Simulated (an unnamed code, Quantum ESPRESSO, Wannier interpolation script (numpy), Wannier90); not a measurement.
# Berry curvature and Hall response of free-standing square Ti monolayer, spacing 2.904 A, part 3 of 3

Wanted: a Wannier model of free-standing square Ti monolayer, spacing 2.904 A with spin–orbit coupling, checked against the run, and its Hall response.

Quantum ESPRESSO and Wannier90; PBEsol, plane waves, spinors with spin–orbit coupling; Wannier interpolation.

So far. Step 2 (SCF on spinors): The run ends ferromagnetic, in the typed pattern.

## 9. Sums over the zone

Level of this step: Wannier interpolation of PBEsol plane-wave DFT on spinors with spin-orbit coupling, PseudoDojo norm-conserving fully relativistic potentials; rigid bands, intrinsic parts; majority spin along the axis (Wannier interpolation script (numpy)).

Now the model is summed over the zone. Several meshes show the convergence; the finer ones use the symmetry of the state to skip equivalent points.

A script takes Wannier90's subspace and gauge as they are, with no iterations of its own, and reads the exact spin matrices. Pairs of states closer than 0.02 eV are damped in the spin and orbital sums (the key broadening serves the optics alone). Meshes are rounded to multiples of the Wannier mesh, and the results are averaged over the point group, which imposes its zeros and equalities. The key l_leaves_out drops the listed p shells from the orbital operator. The cell holds 14.0 Å along the normal, vacuum included. Logs give S/cm of that cell; tables and results give the sheet's conductance, and components with a current or field along the normal have no meaning. The axis is that of the majority spin, which the programs print as a positive magnetization.

Contents of berry.in:

```
seed = w
model = wannier90
reduce_mesh = true
fermi_energy = -1.29577
temperature = 100
threads = 2
electrons = 4
moments = 0.000 0.000 1.538
meshes = 55 55 1  120 120 1  180 180 1
outer_window = -5.72 24.44
frozen_window = -5.72 1.7
l_leaves_out = 2  # p shells of the metals
broadening = 0.1
plane = -0.5 -0.5 -0.0  1 0 0  0 1 0
plane_points = 61
node_window = 0.2
node_mesh = 14
```

The run is started by

```bash
$ python berry.py berry.in
```

The log of the run:

```text
Wannier interpolation of Berry-phase quantities

 bands 81, functions 18, k-points 25 (5 5 1), neighbours 6
 states in the outer window: 73 to 79; frozen: 10 to 13
 subspace: Omega_I = 20.1777 A^2 [...]; least singular value of the projections 1.55e-01; [...]; share on the trial orbitals 0.9702
 total spread 32.7390 A^2
   n      centre (A)                     spread (A^2)
   1    0.0000    0.0000    7.0000     2.5339
   2    0.0000    0.0000    7.0000     2.5360
   3    0.0000    0.0000    7.0000     3.6265
   4    0.0000    0.0000    7.0000     2.9736
   5    0.0000    0.0000    7.0000     2.7598
   6    0.0000    0.0000    7.0000     2.8993
[...]
sums are averaged over 16 operations of the point group (8 with time reversal)
 Fermi level of the model for 4 electrons at 100 K: -1.3447 eV (-49 meV from the typed one)
 model ready after 1 s

 anomalous Hall conductivity at the Fermi level (S/cm)
   mesh            T = 0: yz          zx          xy    |  T: yz          zx          xy       seconds   points summed
   55   55    1          0.0         0.0         8.5  |         0.0         0.0         8.5       1.2      3025
  120  120    1          0.0         0.0         8.5  |         0.0         0.0         8.5       0.9      2275
  180  180    1          0.0         0.0         8.5  |         0.0         0.0         8.5       1.8      4750
 mesh 55 55 1: spin Hall z:xy x:yz y:zx      -6.9      -0.5      -1.8; orbital     839.3    -133.1     132.3; Nernst   0.000   0.000   0.005
 mesh 120 120 1: spin Hall z:xy x:yz y:zx      -6.9      -0.5      -1.8; orbital     839.9    -133.1     132.4; Nernst   0.000   0.000   0.004
 mesh 180 180 1: spin Hall z:xy x:yz y:zx      -6.9      -0.5      -1.8; orbital     839.5    -133.1     132.3; Nernst   0.000   0.000   0.004
 largest part removed by the averaging on the shifted mesh 55 55 1 (noise of model and mesh): ahc 0, shc 0, ohc 1

 at the Fermi level, T = 100 K: states below 4.000, density of states 1.774 /eV a cell
 anomalous Nernst conductivity yz zx xy (A/(m K)):     0.000     0.000     0.004
 plasma energies xx yy zz (eV):    2.886    2.886    0.000
 spin moment of the model (muB):    0.000    0.000    2.217
 orbital moment about the atoms (muB):   0.0000   0.0000  -0.0260
 spin Hall conductivity ((hbar/e) S/cm); rows current, columns field
   x         0.0        0.0        0.0
             0.0        0.0       -0.5
             0.0        1.8        0.0
   y         0.0        0.0        0.5
             0.0        0.0        0.0
            -1.8        0.0        0.0
   z         0.0       -6.9        0.0
             6.9        0.0        0.0
             0.0        0.0        0.0
 orbital (atom-centred) Hall conductivity ((hbar/e) S/cm); rows current, columns field
   x         0.0        0.0        0.0
             0.0        0.0     -133.1
             0.0     -132.3        0.0
   y         0.0        0.0      133.1
             0.0        0.0        0.0
           132.3        0.0        0.0
   z         0.0      839.5        0.0
          -839.5        0.0        0.0
             0.0        0.0        0.0
[...]
curvature map on 61 x 61 points: largest |Omega| x y z (A^2)        0.0        0.0        0.3

 touching points of neighbouring bands within 0.2 eV: 11 found (0 s; the search isn't exhaustive)
    k (fractional)              lower band  E-EF (eV)  Chern number
   0.4430   0.0817   0.0000        3       0.022 line or unresolved
   0.0817   0.4430   0.0000        3       0.022 line or unresolved
   0.2170  -0.4030   0.0000        3      -0.142 line or unresolved
  -0.4030   0.2170   0.0000        3      -0.142 line or unresolved
  -0.2799  -0.2775   0.0000        4       0.137 line or unresolved
  -0.2645   0.2988   0.0000        4       0.145 line or unresolved
   0.2988  -0.2645   0.0000        4       0.145 line or unresolved
   0.2352   0.4446   0.0000        3      -0.086 line or unresolved
   0.4446   0.2352   0.0000        3      -0.086 line or unresolved
  -0.0841   0.4342   0.0000        3      -0.020 line or unresolved
   0.4342  -0.0841   0.0000        3      -0.020 line or unresolved

 done after 6 s
```

It took 6.7 s on 2 threads of Intel Xeon at 2.70GHz, shared host; peak memory 0.13 GiB; 11 s of CPU time.

Counting electrons on the dense mesh moves the Fermi energy by -49 meV from the typed one; the mesh and smearing of the self-consistent run and the miss of the model all enter. All sums of the script use the moved value.

The model follows the run's bands within 1.5 eV of the Fermi energy to 31 meV r.m.s. and 189 meV at worst, inside the 50 and 400 meV that were set as limits.

On the meshes from coarse to fine the Hall conductance at 100 K reads 0.031, 0.031 and 0.031 e²/h. The value is small.

On the meshes from coarse to fine the spin Hall component z:xy at 100 K reads -0.025, -0.025 and -0.025 (hbar/e) e²/h. The value is small.

T = 100 K, mesh [180, 180, 1]. Anomalous Hall conductivity, xy against shift of the Fermi energy, zero at the neutral filling:

shift of the Fermi energy (eV), anomalous Hall conductivity, xy (e²/h) and a bar from the least value:
```
    -1.50       0.00 #####################
    -1.40       0.00 #####################
    -1.30       0.01 #####################
    -1.20       0.01 #####################
    -1.10       0.01 #####################
    -1.00      -0.04 ####################
    -0.90       0.00 #####################
    -0.80       0.04 ######################
    -0.65       0.15 #########################
    -0.55       0.26 ###########################
    -0.45       0.39 ##############################
    -0.35       0.11 ########################
    -0.25       0.06 ######################
    -0.15       0.04 ######################
    -0.05       0.03 ######################
     0.00       0.03 ######################
     0.05       0.03 ######################
     0.15       0.03 ######################
     0.25       0.24 ###########################
     0.35      -0.04 ####################
     0.45      -0.21 ################
     0.55      -0.20 ################
     0.65      -0.24 ###############
     0.80       0.23 ##########################
     0.90       0.01 #####################
     1.00      -0.28 ##############
     1.10      -0.19 ################
     1.20      -0.89 
     1.30       0.05 ######################
     1.40      -0.20 ################
     1.50      -0.14 ##################
```

T = 100 K, mesh [180, 180, 1]. Anomalous Nernst conductivity, xy against shift of the Fermi energy, zero at the neutral filling:

shift of the Fermi energy (eV), anomalous Nernst conductivity, xy (nA/K) and a bar from the least value:
```
    -1.50       0.00 #######################
    -1.35       0.00 #######################
    -1.20       0.00 #######################
    -1.05       0.08 #########################
    -0.95      -0.01 #######################
    -0.80      -0.04 #######################
    -0.65      -0.35 #################
    -0.50      -1.38 
    -0.35       0.08 #########################
    -0.20       0.02 ########################
    -0.05       0.01 #######################
     0.00       0.01 #######################
     0.05       0.01 #######################
     0.20      -0.05 ######################
     0.35      -0.69 ############
     0.50       0.03 ########################
     0.65      -0.82 #########
     0.80       0.40 ##############################
     0.95       0.12 #########################
     1.05      -0.01 #######################
     1.20      -1.08 #####
     1.35       0.15 ##########################
     1.50      -0.29 ##################
```

Bands and moments of 0 K. Table of anomalous Nernst conductivity, xy by T:

| T (K) | anomalous Nernst conductivity, xy (nA/K) |
| --- | --- |
| 50 | 0.003 |
| 100 | 0.006 |
| 150 | 0.01 |
| 200 | 0.013 |
| 300 | 0.018 |
| 400 | 0.014 |
| 500 | 0 |

T = 100 K, mesh [180, 180, 1]. Table of spin Hall conductivity, z:xy by shift of the Fermi energy, zero at the neutral filling:

shift of the Fermi energy (eV), spin Hall conductivity, z:xy ((hbar/e) e²/h) and a bar from the least value:
```
    -1.50     -0.001 ####################
    -1.35     -0.003 ####################
    -1.20     -0.005 ####################
    -1.05     -0.009 ###################
    -0.95     -0.017 ###################
    -0.80     -0.027 ##################
    -0.65     -0.088 #############
    -0.50     -0.264 
    -0.35     -0.059 ################
    -0.20     -0.031 ##################
    -0.05     -0.026 ##################
     0.00     -0.025 ##################
     0.05     -0.025 ##################
     0.20     -0.031 ##################
     0.35      0.009 #####################
     0.50     -0.030 ##################
     0.65     -0.118 ###########
     0.80      0.025 ######################
     0.95      0.083 ##########################
     1.05      0.131 ##############################
     1.20      0.044 #######################
     1.35      0.007 #####################
     1.50     -0.008 ###################
```

## 10. Results

| Quantity | Value |
| --- | --- |
| state | ferromagnetic |
| anomalous Hall conductivity at 100 K, σ_xy | 0.031 e²/h |
| anomalous Nernst conductivity at 100 K, α_xy | 0.006 nA/K |
| spin Hall conductivity z:xy (spin:current,field) at 100 K | -0.025 (hbar/e) e²/h |
| Wannier functions | 18, miss along the path 31 meV r.m.s. near the Fermi energy |

At 100 K the intrinsic Hall conductivity of the sheet is 0.031 e²/h. The spin Hall conductivity z:xy is -0.025 (hbar/e) e²/h. A shift of the Fermi energy by ±0.1 eV moves the largest component between 0.026 and 0.039 e²/h. Narrow spikes in the scan can be artefacts of the mesh. The curvature on the map reaches about 0.31 Å². In the results only the spin Hall component with the spin along the moments is given; where spin–orbit splittings are small, it also hangs on the damping of close pairs (0.02 eV here). Only the intrinsic part is computed; wherever there are carriers, scattering adds side-jump and skew parts of either sign. The typed magnetic state was kept; it was not shown to be the lowest, and a real sample may order otherwise. The atoms were not relaxed.

[Logs and program files are shortened in this print: banners, set-up blocks, solver, clock and traceback lines can be left out without a mark of their own.]

[Logs are printed without paths, hosts, clocks, repeated set-up lines and the standing remarks that a program may print on its own settings, such as how far it seeks lower states.]

[Hosts, paths, dates, database ids (printed as entryN), source tags and the programs' standing remarks are cut or masked in the printed files.]

[Where a cell is said to come from a database of computed structures, the database is the Materials Project.]

[Lattice constants of own cells that a recipe calls measured were typed without a cited source.]

[This study's Quantum ESPRESSO runs used version 7.5.]
